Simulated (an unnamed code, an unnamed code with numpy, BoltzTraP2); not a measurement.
```cif
data_kscs2
_symmetry_space_group_name_H-M 'P-4m2'
_symmetry_Int_Tables_number 115
_cell_length_a 4.1188
_cell_length_b 4.1188
_cell_length_c 7.3200
_cell_angle_alpha 90.000
_cell_angle_beta 90.000
_cell_angle_gamma 90.000
_cell_volume 124.18
loop_
_atom_site_label
_atom_site_type_symbol
_atom_site_symmetry_multiplicity
_atom_site_Wyckoff_symbol
_atom_site_fract_x
_atom_site_fract_y
_atom_site_fract_z
_atom_site_occupancy
K1 K 1 a 0.00000 0.00000 0.00000 1
Sc1 Sc 1 c 0.50000 0.50000 0.50000 1
S1 S 2 g 0.00000 0.50000 0.31401 1
_calc_subject 'What limits the mobility in KScS2 (invented, CuAu-ordered zincblende type)'
_calc_method 'DFT PBE, scalar-relativistic, plane waves, PAW'
_calc_program 'unnamed code and the unnamed code with numpy post-processing'
_calc_settings_of_one_run 'cutoff 420 eV, 6×6×4 k-mesh, fixed occupations'
_calc_cost '3 runs, 96 s in all on 2 threads of Intel Xeon Platinum 8488C (Sapphire Rapids), shared host (the runs of this entry)'
_calc_notes 'The structure was built from a prototype and need not be the compound’s stable phase. The continuum model cannot tell whether a carrier traps itself on a few atoms, as holes do in many halides and oxides. These are closed-form models on parabolic, isotropic bands, good for trends. They leave out intervalley, optical deformation and piezoelectric scattering, so where polar coupling is weak the mobilities can be several times too high, for holes up to ten times. Semilocal functionals usually give gaps that are too small, and light masses that are too light along with them. The structure was built on a prototype and is not known to exist; its stability against other structures was not tested.'
_calc_electron_polaron 'α = 4.61, binding 212 meV, Hellwarth mobility (polar modes) 0.996 cm²/Vs at 300 K'
_calc_hole_polaron 'α = 5.61, binding 264 meV, Hellwarth mobility (polar modes) 0.35 cm²/Vs at 300 K'
```

[Launcher and loader lines and one remark on files are left out of these logs.]

[Logs are printed without paths, hosts, clocks, repeated set-up lines and the standing remarks that a program may print on its own settings, such as how far it seeks lower states.]

[Hosts, paths, dates, database ids (printed as entryN), source tags and the programs' standing remarks are cut or masked in the printed files.]
